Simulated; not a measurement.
# Stack of 1T-NbS2 under 1T-PbCl2, unshifted in a perpendicular field, part 3 of 3

Wanted: the out-of-plane response of the stack of 1T-NbS2 under 1T-PbCl2, unshifted. A positive field points along +c.

Plane-wave DFT, r2SCAN-D4, built-in PAW.

So far. Step 6 (Single point, field 0.1 V/Å): The dipole is 0.0679 e·Å, 0.0621 e·Å from its value without field. Step 7 (Atoms held, field 0.2 V/Å): The dipole is 0.130 e·Å, 0.124 e·Å from its value without field.

### Step 8. Atoms held, field 0.3 V/Å

input.yaml reads:

```yaml
crystal:
  lattice:
    - [3.6739529367, 0.0, 0.0]
    - [-1.8369764684, 3.1817365755, 0.0]
    - [0.0, 0.0, 27.5825883289]
  atoms:
    - { symbol: S, position: [0.6666666667, 0.3333333333, 0.3262928008], spin: 0.01 }
    - { symbol: Nb, position: [0.0, 0.0, 0.3764348786], spin: -0.66 }
    - { symbol: S, position: [0.3333333333, 0.6666666667, 0.4264241115], spin: 0.01 }
    - { symbol: Cl, position: [0.6666666667, 0.3333333333, 0.5367339697] }
    - { symbol: Pb, position: [0.0, 0.0, 0.6051880137] }
    - { symbol: Cl, position: [0.3333333333, 0.6666666667, 0.6737071992] }
magnetization:
  spin_polarized: true
kpoints:
  mp_grid: { grid: [18, 18, 1] }
  band_path:
    path: [[0, 0, 0], [0.5, 0, 0], [0.33333333, 0.33333333, 0], [0, 0, 0]]
    npoints: 16
hamiltonian:
  xc: r2scan
  dispersion: d4
scf:
  occupations: { method: fermi_dirac, width: 0.02585 }
  convergence: { dr2_threshold: 1.0e-10 }
efield:
  axis: 3
  dipole_correction: true
  ramp_position: 0.951
  ramp_width: 0.0969
  amplitude: 0.3
output:
  dos: { projected: true, e_range: [-6, 5] }
  bader: true
  write_potential: true
  write_density: true
  volumetric_format: npy
  elf: true
```

The run is started by

```bash
> dft run input.yaml --threads 4 --pin off --max-ram 12288MiB --backend cpu --events-out ev --progress --plain --runs-dir out
```

Numbers of over 12 decimals in the logs are rounded to 6 here.

Output:

```text
[...]
Crystal: 6 atoms, lattice volume = 322.428 Å³
Basis set: ecut = 500 eV, 8249 PW (Γ), exchange–correlation on 108×108×864 points (64 copies of the dense FFT grid, shifted against one another)
Bands: 33, of which v1, the nominal top of the filled ones, is band 27 counted from 1 (26 counted from 0)
Symmetry: 6 space group operations
[...]
--- Bader charges: 6 sites ---
  site symbol  charge [e]  shift [e]    m [muB]
     0      S     -0.9705     0.0007    -0.0657
     1     Nb      1.9099     0.0015    -0.8669
     2      S     -0.9412     0.0007    -0.0667
     3     Cl     -0.6120     0.0000    -0.0005
     4     Pb      1.2038     0.0000    -0.0002
     5     Cl     -0.5900     0.0000    -0.0001
  estimated error of the sums over rays = 5.0e-4 e
[key lines of the parts left out:]
SCF converged after 22 iterations
Magnetization: -1.0000 μB (26.0000 up, 27.0000 down)
Free energy (F): -20470.122203 eV
Fermi energy:    -0.072654 eV
Dipole field:    D = 0.107899 V/Å  (p = 0.192259 e·Å, saw-weighted, corrected)
```

Elapsed: 2.2 min, on 4 threads of Arm Neoverse V1, shared host; peak memory 1.9 GiB; 8.8 min of CPU time.

The dipole is 0.192 e·Å, 0.186 e·Å from its value without field.

### Step 9. Response, atoms held

This step: plane-wave DFT, r2SCAN-D4, built-in PAW; response to a field along the normal, atoms held.

The dipoles give the slope, and the difference of two potentials shows where the field is screened.

Numbers from this step:

```yaml
equivalent_conductor_thickness_p_eps_0ae: 9.619 Å
distance_between_the_outer_atoms: 9.583 Å
```

The dipole of the cell by applied field:

```tsv
applied field (V/Å)	dipole of the cell (e·Å)
-0.050	-0.0253
0.000	0.00576
0.050	0.0368
0.100	0.0679
0.200	0.130
0.300	0.192
```

The total moment stays at -1.000 μB for applied field from -0.05 to 0.3 V/Å.

Local field over the applied field, running mean. From the potentials at -0.05 and 0.05 V/Å; running mean over 2.5 Å. Local field over applied field against z:

```tsv
z (Å)	local field over applied field
4.5	0.999
5.0	0.998
5.5	0.994
6.0	0.980
6.5	0.939
7.0	0.848
7.5	0.699
8.0	0.525
8.5	0.349
9.0	0.200
9.5	0.105
10.0	0.0643
10.5	0.0564
11.0	0.0767
11.5	0.137
12.0	0.241
12.5	0.359
13.0	0.434
13.5	0.447
14.0	0.399
14.5	0.302
15.0	0.198
15.5	0.130
16.0	0.110
16.5	0.110
17.0	0.111
17.5	0.116
18.0	0.149
18.5	0.240
19.0	0.382
19.5	0.551
20.0	0.721
20.5	0.865
21.0	0.950
21.5	0.985
22.0	0.996
22.5	0.999
23.0	1.000
```

Electrons, planar mean, per unit field. Table of induced electron density by z:

z (Å), induced electron density (e/Å³ per V/Å) and a bar from the least value:
```
      4.5    0.00000 ###############
      5.0    0.00001 ###############
      5.5    0.00002 ###############
      6.0    0.00008 ###############
      6.5    0.00027 ################
      7.0    0.00084 ###################
      7.5    0.00211 ########################
      8.0    0.00358 ##############################
      8.5    0.00254 ##########################
      9.0    0.00076 ##################
      9.5    0.00053 #################
     10.0   -0.00053 #############
     10.5    0.00022 ################
     11.0    0.00014 ################
     11.5   -0.00065 ############
     12.0   -0.00122 ##########
     12.5   -0.00314 ##
     13.0   -0.00186 #######
     13.5    0.00092 ###################
     14.0    0.00303 ############################
     14.5    0.00192 #######################
     15.0    0.00040 #################
     15.5   -0.00018 ##############
     16.0    0.00002 ###############
     16.5   -0.00002 ###############
     17.0   -0.00008 ###############
     17.5    0.00011 ################
     18.0   -0.00002 ###############
     18.5   -0.00059 #############
     19.0   -0.00258 ####
     19.5   -0.00365 
     20.0   -0.00197 #######
     20.5   -0.00070 ############
     21.0   -0.00021 ##############
     21.5   -0.00006 ###############
     22.0   -0.00001 ###############
     22.5    0.00000 ###############
     23.0    0.00000 ###############
```

By hand: between -0.05 and 0.05 V/Å the dipole changes by 0.06214 e·Å, a slope of 0.6214 e·Å²/V. A perfect conductor of thickness t has p = ε₀AEt, so t = 180.95 × 0.6214 / 11.690 = 9.62 Å (e/ε₀ = 180.95 V·Å, A in Å²).

The induced dipole is that of a conductor 9.62 Å thick.

### Step 10. Varying the input

This step: plane-wave DFT, r2SCAN-D4, built-in PAW.

A run with a changed input: it repeats the earlier run at 0.05 V/Å with accuracy to low.

input.yaml: that of step 8 with these lines changed.

```diff
@@ -28,8 +28,6 @@
   dipole_correction: true
-  ramp_position: 0.951
-  ramp_width: 0.0969
-  amplitude: 0.3
+  ramp_position: 0.97
+  ramp_width: 0.06
+  amplitude: 0.05
 output:
-  dos: { projected: true, e_range: [-6, 5] }
-  bader: true
   write_potential: true
@@ -37,2 +35,2 @@
   volumetric_format: npy
-  elf: true
+accuracy: low
```

Output:

```text
settings of this run that can trade accuracy for cost: accuracy: low. Do not mix this run's numbers with those of runs without the same settings; the input reference describes each key
[...]
Crystal: 6 atoms, lattice volume = 322.428 Å³
Basis set: ecut = 500 eV, 8249 PW (Γ), exchange–correlation on 81×81×648 points (27 copies of the dense FFT grid, shifted against one another)
Bands: 33, of which v1, the nominal top of the filled ones, is band 27 counted from 1 (26 counted from 0)
Symmetry: 6 space group operations
k-points: 37 of 324 (time reversal used)
[...]
Starting moments: Σ|m| = 0.68 μB on 3 of 6 sites
[...]
SCF iter   1: F=—  HF=-20468.242479 eV  |F-HF|=—  |Δ(HF+E_count)|=         —  Δρ=1.54e-2 (↑1.49e-2 ↓1.54e-2)  dr2=5.76e0  dr2_τ=5.13e-2  dr2_m=6.56e-3  M=-0.574 μB ∫|m|=0.630 μB  β_m=1.00  ethr=3.10e-3  p=0.000 e·Å  D=5.61e-9 V/Å  ΔV_dip=-0.00 eV  dr2_dipole=9.82e-3  V_vac-E_F(+/−)=5.86/4.60 eV  ⟨swp⟩=10.7  Hψ=13737  notcnv=0
[...]
SCF iter  19: F=-20470.093561 eV  HF=-20470.093561 eV  |F-HF|=3.24e-10  |Δ(HF+E_count)|=  4.95e-10  Δρ=6.31e-8 (↑3.70e-8 ↓6.31e-8)  dr2=1.35e-11  dr2_τ=5.71e-13  dr2_m=4.47e-12  M=-1.000 μB ∫|m|=1.151 μB  ethr=1.00e-12  p=0.037 e·Å  D=2.07e-2 V/Å  ΔV_dip=-0.57 eV  dr2_dipole=3.26e-15  V_vac-E_F(+/−)=5.98/5.29 eV  ⟨swp⟩=10.3  Hψ=7869  notcnv=0
SCF 1 converged in 19 iterations: F = -20470.093561 eV  dr2 = 1.35e-11
[...]
SCF converged after 19 iterations
Magnetization: -1.0000 μB (26.0000 up, 27.0000 down)
Absolute magnetization: 1.1508 μB (∫|ρ↑−ρ↓|, with the PAW one-centre terms)
[...]
Per-site moments (μB) at R_I (Å): [(0.00937446, 1.044540), (-0.661169, 1.043591), (0.00892626, 1.043591), (0.000296202, 1.171412), (-0.000121805, 1.171412), (-7.20211250545087e-5, 1.171904)]
Free energy (F): -20470.093561 eV
[...]
Internal energy: -20470.090901 eV  (E = F + TS)
E sigma→0 (E₀):  -20470.092231 eV
Entropy (-TS):   -0.002660 eV (-0.443 meV/atom)
Fermi energy:    0.137204 eV
Dipole field:    D = 0.020668 V/Å  (p = 0.036827 e·Å, saw-weighted, corrected)
Work function:   not extracted (applied field tilts the vacuum); planar V_es + V_field profile in the machine report
[...]
--- Band table (eV; the first three rows and the last of 74) ---
  k-point 0 ↑: bands = [... 23 lower, -1.4467, -1.1091, -1.1091, 0.4907, 0.4907, 1.9105, 2.7564, 4.1043, ... 2 higher]
  k-point 1 ↑: bands = [... 23 lower, -1.4188, -1.3208, -1.2178, 0.5623, 0.6165, 1.9430, 2.8641, 3.9482, ... 2 higher]
  k-point 2 ↑: bands = [... 23 lower, -1.8122, -1.4619, -1.3153, 0.6616, 0.9055, 2.0296, 3.1385, 3.6401, ... 2 higher]
  k-point 36 ↓: bands = [... 23 lower, -3.0310, -2.7639, -2.2501, 0.0403, 1.0763, 1.0808, 1.8554, 1.8998, ... 2 higher]
[...]
```

Elapsed: 1.7 min, on 4 threads; peak memory 1.7 GiB; 6.7 min of CPU time.

```tsv
quantity	this run	earlier run	difference
dipole along the normal (e·Å)	0.03683	0.03683	-6.5e-8
total moment (μB)	-1.0000	-1.0000	4.6e-11
```

Nothing in the table moves by 0.01 in its unit (for the dipole 0.5 % and 5e-5 e·Å).

The change did no harm here.

### Step 11. Outcome

- gap without field: none
- work function, upper face: 5.56 eV
- step between the vacuum levels: -0.0892 eV
- equivalent conductor thickness, atoms held: 9.62 Å

The induced dipole equals that of a perfect conductor 9.62 Å thick, while the outer atoms lie 9.58 Å apart. The two faces differ: the vacuum level above lies 0.09 eV lower than the one below. There is no gap over 0.03 eV, with or without the field. For an open d or f shell that can be the fault of a semilocal functional without a Hubbard term. The magnetic order is the one reached from the typed start; other orders were not compared. Spin-orbit coupling is left out, which matters for the bands of elements this heavy.

[Logs are printed without paths, hosts, clocks, repeated set-up lines and the standing remarks that a program may print on its own settings, such as how far it seeks lower states.]

[Hosts, paths, dates, database ids (printed as entryN), source tags and the programs' standing remarks are cut or masked in the printed files.]

[Maps of the electrostatic potential energy from the program leave out the sawtooth potential of an applied field or a dipole correction, so their vacuum need not be flat; planar profiles and work functions include it.]
